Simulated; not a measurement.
# Cs on Ru(0001): change of the work function, part 2 of 4

How does one ordered layer of Cs (fcc site) change the work function of Ru(0001), and what dipole does each adsorbate carry?

Plane-wave DFT, RPBE, built-in PAW.

So far, work function, upper face (eV): step 2 (the clean slab) 4.86.

**3. The covered slab**

System of this step: Cs/Ru(0001). The cell holds 17 atoms: 16 Ru and 1 Cs. Cell: a = 5.400 Å, b = 5.400 Å, c = 28.198 Å, α = 90.0°, β = 90.0°, γ = 60.0°. Vacuum lies along c.

The clean slab as it ended is repeated in the plane and the adsorbate is set on one face; the cell's size fixes the coverage, and the k-mesh shrinks with it to keep the sampling density about even. Adsorbate and upper layers relax, since the dipole depends on the height.

input.yaml reads:

```yaml
crystal:
  lattice:
    - [5.4, 0.0, 0.0]
    - [2.7, 4.6765371804, 0.0]
    - [0.0, 0.0, 28.1982579302]
  atoms:
    - { symbol: Ru, position: [0.3333333333, 0.3333333333, 0.319168653] }
    - { symbol: Ru, position: [0.0, 0.0, 0.395003125] }
    - { symbol: Ru, position: [0.3333333333, 0.3333333333, 0.4722024372] }
    - { symbol: Ru, position: [0.0, 0.0, 0.5465432461] }
    - { symbol: Ru, position: [0.3333333333, 0.8333333333, 0.319168653] }
    - { symbol: Ru, position: [0.0, 0.5, 0.395003125] }
    - { symbol: Ru, position: [0.3333333333, 0.8333333333, 0.4722024372] }
    - { symbol: Ru, position: [0.0, 0.5, 0.5465432461] }
    - { symbol: Ru, position: [0.8333333333, 0.3333333333, 0.319168653] }
    - { symbol: Ru, position: [0.5, 0.0, 0.395003125] }
    - { symbol: Ru, position: [0.8333333333, 0.3333333333, 0.4722024372] }
    - { symbol: Ru, position: [0.5, 0.0, 0.5465432461] }
    - { symbol: Ru, position: [0.8333333333, 0.8333333333, 0.319168653] }
    - { symbol: Ru, position: [0.5, 0.5, 0.395003125] }
    - { symbol: Ru, position: [0.8333333333, 0.8333333333, 0.4722024372] }
    - { symbol: Ru, position: [0.5, 0.5, 0.5465432461] }
    - { symbol: Cs, position: [0.1666666667, 0.1666666667, 0.680831347] }
kpoints:
  mp_grid: { grid: [7, 7, 1] }
hamiltonian:
  xc: rpbe
scf:
  occupations: { method: fermi_dirac, width: 0.1 }
  convergence: { dr2_threshold: 1.0e-08 }
efield:
  axis: 3
  dipole_correction: true
  ramp_position: 0.97
  ramp_width: 0.06
relax:
  f_tol: 0.02
  max_steps: 60
  constraints: [{ sites: [0, 1, 4, 5, 8, 9, 12, 13] }]
output:
  bader: true
  dos: { projected: true, e_range: [-8, 4] }
  write_potential: true
  write_density: true
  volumetric_format: npy
  elf: true
```

On the command line:

```sh
$ dft run input.yaml --threads 4 --pin off --max-ram 6144MiB --backend cpu --events-out ev --progress --plain --runs-dir out
```

Numbers of over 12 decimals in the logs are rounded to 6 here.

The log of the run:

```text
[...]
Crystal: 17 atoms, lattice volume = 712.099 Å³
Basis set: ecut = 420 eV, 13841 PW (Γ), exchange–correlation on 80×80×384 points (8 copies of the dense FFT grid, shifted against one another)
Bands: 159, of which v1, the nominal top of the filled ones, is band 133 counted from 1 (132 counted from 0)
Symmetry: 6 space group operations
[...]
k-points: 8 of 49 (time reversal used)
[...]
SCF iter   1: F=—  HF=-99849.726074 eV  |F-HF|=—  |Δ(HF+E_count)|=         —  Δρ=1.03e-2  dr2=1.29e1  ethr=1.77e-3  p=0.451 e·Å  D=1.15e-1 V/Å  ΔV_dip=-3.23 eV  dr2_dipole=7.23e0  V_vac-E_F(+/−)=1.55/4.78 eV  ⟨swp⟩=8.2  Hψ=5469  notcnv=0
[...]
SCF iter  13: F=-99849.588426 eV  HF=-99849.588426 eV  |F-HF|=2.24e-9  |Δ(HF+E_count)|=   4.28e-8  Δρ=5.23e-7  dr2=8.43e-9  ethr=3.77e-12  p=0.398 e·Å  D=1.01e-1 V/Å  ΔV_dip=-2.85 eV  dr2_dipole=1.60e-9  V_vac-E_F(+/−)=2.05/4.90 eV  ⟨swp⟩=10.5  Hψ=8986  notcnv=0
SCF 1 converged in 13 iterations: F = -99849.588426 eV  dr2 = 8.43e-9
[...]
relax step   1: F+E_penalty+E_count = -99849.58842569 eV  Δ(F+E_penalty+E_count) = +0.000e0 eV  max|allowed force component| = 4.412e-1 eV/Å  Δτ_max = 0.0000 Å  (13 SCF iters, accepted)
[...]
SCF iter   9: F=-99849.621661 eV  HF=-99849.621661 eV  |F-HF|=1.63e-9  |Δ(HF+E_count)|=   4.61e-8  Δρ=4.71e-7  dr2=7.91e-9  ethr=3.77e-12  p=0.403 e·Å  D=1.03e-1 V/Å  ΔV_dip=-2.89 eV  dr2_dipole=2.70e-9  V_vac-E_F(+/−)=2.01/4.90 eV  ⟨swp⟩=10.4  Hψ=9026  notcnv=0
SCF 2 converged in 9 iterations: F = -99849.621661 eV  dr2 = 7.91e-9
relax step   2: F+E_penalty+E_count = -99849.62166109 eV  Δ(F+E_penalty+E_count) = -3.324e-2 eV  max|allowed force component| = 4.194e-1 eV/Å  Δτ_max = 0.0649 Å  (9 SCF iters, accepted)
SCF iter   1: F=—  HF=-99849.695138 eV  |F-HF|=—  |Δ(HF+E_count)|=         —  Δρ=1.90e-3  dr2=2.18e-1  ethr=1.59e-3  p=0.403 e·Å  D=1.03e-1 V/Å  ΔV_dip=-2.89 eV  dr2_dipole=5.97e-4  V_vac-E_F(+/−)=2.02/4.91 eV  ⟨swp⟩=4.0  Hψ=2347  notcnv=0
[...]
SCF iter  12: F=-99849.694700 eV  HF=-99849.694700 eV  |F-HF|=6.55e-10  |Δ(HF+E_count)|=   9.53e-9  Δρ=3.15e-7  dr2=2.39e-9  ethr=3.77e-12  p=0.423 e·Å  D=1.07e-1 V/Å  ΔV_dip=-3.03 eV  dr2_dipole=5.64e-10  V_vac-E_F(+/−)=1.87/4.90 eV  ⟨swp⟩=10.4  Hψ=8864  notcnv=0
SCF 3 converged in 12 iterations: F = -99849.694700 eV  dr2 = 2.39e-9
relax step   3: F+E_penalty+E_count = -99849.69469974 eV  Δ(F+E_penalty+E_count) = -7.304e-2 eV  max|allowed force component| = 2.996e-1 eV/Å  Δτ_max = 0.1954 Å  (12 SCF iters, accepted)
[...]
relax step   4: F+E_penalty+E_count = -99849.73464720 eV  Δ(F+E_penalty+E_count) = -3.995e-2 eV  max|allowed force component| = 9.223e-2 eV/Å  Δτ_max = 0.1948 Å  (12 SCF iters, accepted)
[...]
relax step   5: F+E_penalty+E_count = -99849.73766593 eV  Δ(F+E_penalty+E_count) = -3.019e-3 eV  max|allowed force component| = 2.361e-2 eV/Å  Δτ_max = 0.0576 Å  (10 SCF iters, accepted)
SCF iter   1: F=—  HF=-99849.736892 eV  |F-HF|=—  |Δ(HF+E_count)|=         —  Δρ=5.14e-4  dr2=1.69e-2  ethr=2.27e-6  p=0.454 e·Å  D=1.15e-1 V/Å  ΔV_dip=-3.25 eV  dr2_dipole=4.15e-3  V_vac-E_F(+/−)=1.65/4.90 eV  ⟨swp⟩=3.2  Hψ=2396  notcnv=0
[...]
SCF iter   9: F=-99849.737959 eV  HF=-99849.737959 eV  |F-HF|=2.60e-9  |Δ(HF+E_count)|=   3.38e-8  Δρ=3.85e-7  dr2=4.42e-9  ethr=3.77e-12  p=0.456 e·Å  D=1.16e-1 V/Å  ΔV_dip=-3.27 eV  dr2_dipole=1.89e-10  V_vac-E_F(+/−)=1.63/4.90 eV  ⟨swp⟩=11.0  Hψ=9021  notcnv=0
SCF 6 converged in 9 iterations: F = -99849.737959 eV  dr2 = 4.42e-9
relax step   6: F+E_penalty+E_count = -99849.73795880 eV  Δ(F+E_penalty+E_count) = -2.929e-4 eV  max|allowed force component| = 1.083e-2 eV/Å  Δτ_max = 0.0135 Å  (9 SCF iters, accepted)
NSCF: frozen V_eff on 8 k-points
[...]
WARN: The output density's exchange-correlation potential varies sharply where the density is thin. Do not read a vacuum level from v_tot or v_xc, or from such a field of the output density. On a cell that repeats whose density bears no net charge and no dipole along the vacuum's axis use v_es (v_loc + v_h of the components); under efield.dipole_correction with no amplitude use v_es + v_field, which holds any externa [...]
SCF converged after 9 iterations
Free energy (F): -99849.737959 eV
[...]
Internal energy: -99849.064395 eV  (E = F + TS)
E sigma→0 (E₀):  -99849.401177 eV
Entropy (-TS):   -0.673564 eV (-39.621 meV/atom)
Fermi energy:    5.764065 eV
Dipole field:    D = 0.115856 V/Å  (p = 0.455928 e·Å, saw-weighted, corrected)
Work function:   Φ+ = 1.6316 eV   Φ− = 4.8987 eV
[...]
--- Forces (eV/Å), atoms counted from 1 ---
  atom   1  Ru     0.00365744     0.00211162     0.33858588
  atom   2  Ru     0.02629626     0.01518215    -0.31946159
  atom   3  Ru    -0.00166076    -0.00095884    -0.00530644
  atom   4  Ru    -0.00257511    -0.00148674    -0.00666061
  atom   5  Ru     0.00000000    -0.00422325     0.33858588
  atom   6  Ru    -0.00000000    -0.03036430    -0.31946159
  atom   7  Ru     0.00000000     0.00191768    -0.00530644
  atom   8  Ru     0.00000000     0.00297348    -0.00666061
  atom   9  Ru    -0.00365744     0.00211162     0.33858588
  atom  10  Ru    -0.02629626     0.01518215    -0.31946159
  atom  11  Ru     0.00166076    -0.00095884    -0.00530644
  atom  12  Ru     0.00257511    -0.00148674    -0.00666061
  atom  13  Ru     0.00000000     0.00000000     0.33200059
  atom  14  Ru    -0.00000000     0.00000000    -0.35564244
  atom  15  Ru     0.00000000     0.00000000    -0.01082946
  atom  16  Ru     0.00000000     0.00000000     0.00518384
  atom  17  Cs     0.00000000    -0.00000000     0.00776864
  max |Σ_I F_I| component: 4.71e-5 eV/Å
--- Band table (eV; the first three rows and the last of 8) ---
  k-point 0: bands = [... 129 lower, 5.9385, 6.0014, 6.6301, 6.7057, 6.7057, 6.7461, 6.7461, 6.7737, ... 22 higher]
  k-point 1: bands = [... 129 lower, 5.8967, 5.9136, 6.1669, 6.4770, 6.5009, 6.5642, 6.6636, 6.6986, ... 22 higher]
  k-point 2: bands = [... 129 lower, 5.6278, 5.6829, 5.7903, 5.8066, 6.0826, 6.2251, 6.2344, 6.2465, ... 22 higher]
  k-point 7: bands = [... 129 lower, 5.2584, 5.3801, 5.3946, 5.4493, 5.5979, 5.6196, 5.9968, 6.2073, ... 22 higher]
--- Relaxed structure (6 steps of the walk, 6 accepted, 0 SCFs on fresh bases) ---
  F+E_penalty+E_count = -99849.73795880 eV   max|allowed force component| = 1.083e-2 eV/Å
  atoms:
    - { symbol: Ru, position: [0.333333, 0.333333, 0.319168653] }
    - { symbol: Ru, position: [2.66671216701714e-17, 2.6667121670171404e-17, 0.395003125] }
    - { symbol: Ru, position: [0.333677, 0.333677, 0.472210] }
    - { symbol: Ru, position: [-0.00168059, -0.00168059, 0.546693] }
    - { symbol: Ru, position: [0.333333, 0.833333, 0.319168653] }
    - { symbol: Ru, position: [5.551115123125783e-17, 0.5, 0.395003125] }
    - { symbol: Ru, position: [0.333677, 0.832646, 0.472210] }
    - { symbol: Ru, position: [-0.00168059, 0.503361, 0.546693] }
    - { symbol: Ru, position: [0.833333, 0.333333, 0.319168653] }
    - { symbol: Ru, position: [0.5, 2.6667121670171404e-17, 0.395003125] }
    - { symbol: Ru, position: [0.832646, 0.333677, 0.472210] }
    - { symbol: Ru, position: [0.503361, -0.00168059, 0.546693] }
    - { symbol: Ru, position: [0.833333, 0.833333, 0.319168653] }
    - { symbol: Ru, position: [0.5, 0.5, 0.395003125] }
    - { symbol: Ru, position: [0.833333, 0.833333, 0.472012] }
    - { symbol: Ru, position: [0.5, 0.5, 0.547526] }
    - { symbol: Cs, position: [0.166667, 0.166667, 0.662170] }
--- Bader charges: 17 sites ---
  site symbol  charge [e]  shift [e]
     0     Ru     -0.0524     0.0000
     1     Ru      0.0497     0.0000
     2     Ru      0.0468     0.0000
     3     Ru     -0.1822     0.0000
     4     Ru     -0.0524     0.0000
     5     Ru      0.0497     0.0000
     6     Ru      0.0468     0.0000
     7     Ru     -0.1822     0.0000
     8     Ru     -0.0525     0.0000
     9     Ru      0.0497     0.0000
    10     Ru      0.0469     0.0000
    11     Ru     -0.1822     0.0000
    12     Ru     -0.0534     0.0000
    13     Ru      0.0510     0.0000
    14     Ru      0.0519     0.0001
    15     Ru     -0.1799     0.0000
    16     Cs      0.5445     0.0000
  estimated error of the sums over rays = 3.8e-4 e
```

Wall time 8.2 min (4 threads of Arm Neoverse N1, shared host); peak memory 2.8 GiB.

Step by step:

| step | energy less that of the first step (eV) | largest force component (eV/Å) |
| --- | --- | --- |
| 1 | 0.0000 | 0.4412 |
| 2 | -0.0332 | 0.4194 |
| 3 | -0.1063 | 0.2996 |
| 4 | -0.1462 | 0.0922 |
| 5 | -0.1492 | 0.0236 |
| 6 | -0.1495 | 0.0108 |

The run keeps the 6 symmetry operations that it works with, so distortions that break them were not tested.

The atoms that moved most (Å):

```csv
atom,dx,dy,dz,length
Cs17,0.000,0.000,-0.526,0.526
Ru16,0.000,0.000,0.028,0.028
Ru12,0.014,-0.008,0.004,0.016
Ru8,0.000,0.016,0.004,0.016
Ru4,-0.014,-0.008,0.004,0.016
Ru15,0.000,0.000,-0.005,0.005
```

Final coordinates:

```cif
data_structure
_symmetry_space_group_name_H-M 'P 1'
_symmetry_Int_Tables_number 1
_cell_length_a 5.4000
_cell_length_b 5.4000
_cell_length_c 28.1983
_cell_angle_alpha 90.000
_cell_angle_beta 90.000
_cell_angle_gamma 60.000
_cell_volume 712.10
loop_
_atom_site_label
_atom_site_type_symbol
_atom_site_fract_x
_atom_site_fract_y
_atom_site_fract_z
_atom_site_occupancy
Ru1 Ru 0.33333 0.33333 0.31917 1
Ru2 Ru 0.00000 0.00000 0.39500 1
Ru3 Ru 0.33368 0.33368 0.47221 1
Ru4 Ru 0.99832 0.99832 0.54669 1
Ru5 Ru 0.33333 0.83333 0.31917 1
Ru6 Ru 0.00000 0.50000 0.39500 1
Ru7 Ru 0.33368 0.83265 0.47221 1
Ru8 Ru 0.99832 0.50336 0.54669 1
Ru9 Ru 0.83333 0.33333 0.31917 1
Ru10 Ru 0.50000 0.00000 0.39500 1
Ru11 Ru 0.83265 0.33368 0.47221 1
Ru12 Ru 0.50336 0.99832 0.54669 1
Ru13 Ru 0.83333 0.83333 0.31917 1
Ru14 Ru 0.50000 0.50000 0.39500 1
Ru15 Ru 0.83333 0.83333 0.47201 1
Ru16 Ru 0.50000 0.50000 0.54753 1
Cs17 Cs 0.16667 0.16667 0.66217 1
```

This step gave:

- energy at zero smearing: -99849.4012 eV
- work function, upper face: 1.632 eV
- work function, lower face: 4.899 eV
- dipole along the normal: 0.4559 e·Å
- step between the vacuum levels: -3.267 eV

Running mean over 2.138 Å of the planar mean; the ramp of the sawtooth is left out. Electron's electrostatic potential energy less the Fermi level against z:

z (Å), electron's electrostatic potential energy less the Fermi level (eV) and a bar from the least value:
```
        4        4.9 ##############################
        5        4.9 ##############################
        6        4.8 ##############################
        7        3.8 ############################
        8       -6.4 #############
        9      -14.3 #
       10      -14.7 #
       11      -14.8 
       12      -14.4 #
       13      -14.8 #
       14      -15.1 
       15      -14.8 #
       16      -11.9 #####
       17       -0.4 ######################
       18       -1.0 #####################
       19       -2.5 ###################
       20       -0.6 ######################
       21        1.0 ########################
       22        1.4 #########################
       23        1.6 #########################
       24        1.6 #########################
       25        1.6 #########################
```

The density of states has structure finer than the step of the table below, so its rows give means over 0.25 eV, whole bins alone (the curve runs from -8 to 1.89 eV). Peaks (eV: height): -4.510: 44.2, -2.860: 39.3, -2.200: 42.8, -2.020: 38.7, -1.440: 46.1, -0.360: 43.2, 0.900: 42.6.

Table of density of states by energy, zero at the Fermi level; means over each step:

energy (eV), density of states (states/eV a cell) and a bar:
```
    -7.75        0.0 
    -7.50        0.1 
    -7.25        0.8 #
    -7.00        0.9 #
    -6.75        1.0 #
    -6.50        1.1 #
    -6.25        1.6 ##
    -6.00        5.1 #####
    -5.75       16.8 ################
    -5.50       17.1 ################
    -5.25       24.4 #######################
    -5.00       20.0 ###################
    -4.75       15.5 ###############
    -4.50       27.6 ##########################
    -4.25       22.1 #####################
    -4.00       20.3 ###################
    -3.75       16.1 ###############
    -3.50       17.1 ################
    -3.25       11.7 ###########
    -3.00       18.9 ##################
    -2.75       31.7 ##############################
    -2.50       21.1 ####################
    -2.25       28.9 ###########################
    -2.00       31.1 #############################
    -1.75       28.9 ###########################
    -1.50       29.0 ###########################
    -1.25       22.3 #####################
    -1.00       16.9 ################
    -0.75       14.7 ##############
    -0.50       19.1 ##################
    -0.25       22.3 #####################
     0.00       19.7 ###################
     0.25       18.6 ##################
     0.50       23.2 ######################
     0.75       19.3 ##################
     1.00       29.1 ############################
     1.25       30.2 #############################
     1.50       28.2 ###########################
     1.75       17.7 #################
```

Projected DOS per atom over height of the atomic layer and energy from the Fermi level. Layers: Ru4 Ru4 Ru4 Ru4 Cs from below.

Ten even steps from '0' (0.00 states/eV) to '9' (2.37 states/eV), each cell a mean:
```
45540
67852
65553
64462
64451
53351
53351
86680
96690
65570
66670
34430
44440
56650
55550
37740
27720
02300
00000
00000
00000
00000
```
Columns: height of the atomic layer (Å) from 9 to 18.7 (not evenly spaced); rows upwards: energy from the Fermi level (eV) from -7.96 to 1.84.

Electrostatic potential energy in the ca plane at fractional y = 0.000, with atoms of Ru within 0.2 Å of it. With pseudopotentials it is smooth inside the atoms' cores, unlike the true potential.

Ten even steps from '0' (-83 eV) to '9' (9 eV), each cell a mean:
```
99983002799999972003899999999999999999999999
89997446899889986447999999999999999999999999
68999889998768999889999999999999999999999999
67999999998667999999999999999999999999999999
78998768999878998678999999999999999999999999
99985114899999984115899999999999999999999999
99983001699999971002799999999999999999999999
99984002799999972003899999999999999999999999
89997446899889996447999998778999999999999999
68999889998778999889999987667899999999999999
67999999998667999999999987667899999999999999
78998778999878998778999987778999999999999999
99985114899999984115899998889999999999999999
99972001699999971002799999999999999999999999
```
Columns run along c (16.0 Å, from fractional 0.32 to 0.89 of the cell; values clipped at the 3rd and 97th percentile), rows up along a (5.4 Å). Atoms in or near the plane, at fractional coordinates: Ru at (0.40, 0.00), Ru at (0.55, 0.00), Ru at (0.40, 0.50), Ru at (0.55, 0.50).

Valence density in the ca plane at fractional y = 0.000, with atoms of Ru within 0.2 Å of it. It is the smooth field of the valence electrons, not physical close to the nuclei.

Ten steps, logarithmic in the rise over the least value, from '0' (0.00 × 1e0 e/Å³) to '9' (9.63 × 1e0 e/Å³), each cell a mean:
```
33347998533333358998421000000000000000000000
43335776433443346775310000000000000000000000
65333443334554333443210000000000000000000000
65333333334665333333210000000000000000000000
54334564333554334664210000000000000000000000
33346897533333347987411000000000000000000000
33358998633333358998521000110000000000000000
33347998533333358998421112222100000000000000
43335776433443346775311123443210000000000000
64333443334554333443211134554310000000000000
65333333334665333332211234554310000000000000
54334564333554334554211134444210000000000000
33346897533333347887421123332100000000000000
33358999633333358998521011111000000000000000
```
Columns run along c (16.0 Å, from fractional 0.32 to 0.89 of the cell), rows up along a (5.4 Å). Atoms in or near the plane, at fractional coordinates: Ru at (0.40, 0.00), Ru at (0.55, 0.00), Ru at (0.40, 0.50), Ru at (0.55, 0.50).

ELF in the ca plane at fractional y = 0.000, with atoms of Ru within 0.2 Å of it. It is the smooth field of the valence electrons, not physical close to the nuclei.

Ten even steps from '0' (0.01) to '9' (0.89), each cell a mean:
```
33336666423223337566311000111000000110000000
22323664232222334664212100000000001110000000
43232232322443232332223210000000011110000000
53233233322453232233333210000000011110000000
32222443232332233443222210000000001110000000
22335766333222336675211100000000000110000000
33336547423333347457311001343200000010000000
33336656423223336666311026887520000011000000
22323664232222334654210169999852000011000000
43232232322443232233321289999962000001000000
53233233322453232233321389999963000001000000
32232443232332233443220279999852000001000000
22325776333222336775210148998631000011000000
33336537423333347447311013665310000010000000
```
Columns run along c (16.0 Å, from fractional 0.32 to 0.89 of the cell), rows up along a (5.4 Å). Atoms in or near the plane, at fractional coordinates: Ru at (0.40, 0.00), Ru at (0.55, 0.00), Ru at (0.40, 0.50), Ru at (0.55, 0.50).

The relaxation took 6 steps and lowered the energy by 0.15 eV; the largest force on the free atoms ends at 0.011 eV/Å.

By hand: a sheet of dipoles makes a step −p/(ε₀A) in the electron's potential. With e/ε₀ = 180.95 V·Å, p = 0.4559 e·Å and A = 25.25 Å², that is −180.95 × (0.4559) / 25.25 = -3.267 eV, and the two vacuum levels of the run differ by -3.267 eV.

The covered face has 1.63 eV, -3.23 eV against the clean one; the bare back face has moved by +0.01 eV, a measure of how thin the slab is.

**4. Work function against coverage**

This step: plane-wave DFT, RPBE, built-in PAW; work function against coverage.

The runs are now put side by side.

Numbers from this step:

| Item | Value |
| --- | --- |
| work function of the clean face | 4.864 eV |
| largest change of the work function | -3.232 eV |

Work function of the covered face against coverage:

| coverage (adsorbates/nm²) | work function of the covered face (eV) |
| --- | --- |
| 0.00 | 4.86 |
| 3.96 | 1.63 |

The dipole per adsorbate comes from the change of the cell's dipole. Coverage, by row:

| coverage (1/nm²) | coverage (ML) | work function (eV) | change (eV) | dipole per adsorbate, positive end outwards (debye) | mean height of the added atoms over the highest substrate atom (Å) |
| --- | --- | --- | --- | --- | --- |
| 3.96 | 0.25 | 1.632 | -3.232 | 2.175 | 3.233 |

(Part 2 of 4 ends here.)

[Logs are printed without paths, hosts, clocks, repeated set-up lines and the standing remarks that a program may print on its own settings, such as how far it seeks lower states.]

[Hosts, paths, dates, database ids (printed as entryN), source tags and the programs' standing remarks are cut or masked in the printed files.]

[Maps of the electrostatic potential energy from the program leave out the sawtooth potential of an applied field or a dipole correction, so their vacuum need not be flat; planar profiles and work functions include it.]

[The density of states shown here was stored with 400 of the rows of the run's finer table, so its peaks can read low, often by over a quarter, or be missed, and its means over a window can be off by a tenth or more.]
